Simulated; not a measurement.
# Calculated records

```
ZrGe (model cell, started as wurtzite): the cell at rest
1.0
     4.67798    0.00000    0.00000
    -2.33899    4.05125    0.00000
     0.00000    0.00000    5.38179
Zr Ge
2 2
Direct
  0.33333 0.66667 0.93750
  0.66667 0.33333 0.43750
  0.33333 0.66667 0.43750
  0.66667 0.33333 0.93750
# method: DFT PBE, scalar-relativistic, plane waves, PAW
# program: unnamed code
# settings of one run: cutoff 420 eV, 10×10×8 k-mesh, Methfessel-Paxton occupations, smearing width 0.15 eV
# cost: 4 runs, 50 s in all on 4 threads of Arm Neoverse V2, shared host (the runs of this entry)
# notes: The structure was built from a prototype and need not be the compound’s stable phase. The program’s warnings: structure snapped to symmetry. The relaxed cell left the space group of the starting entry, even within 0.1 Å, so it may not be the phase that the entry, or a measurement on it, describes. The starting cell was built on a prototype and not taken from a measurement, so the phase need not exist.
# space group after relaxation (within 0.01 Å): P6_3/mmc
# lattice constant a: 4.678 Å
# lattice constant b: 4.678 Å
# lattice constant c: 5.382 Å
# volume per atom: 25.5 Å³
```

[Logs are printed without paths, hosts, clocks, repeated set-up lines and the standing remarks that a program may print on its own settings, such as how far it seeks lower states.]

[Hosts, paths, dates, database ids (printed as entryN), source tags and the programs' standing remarks are cut or masked in the printed files.]
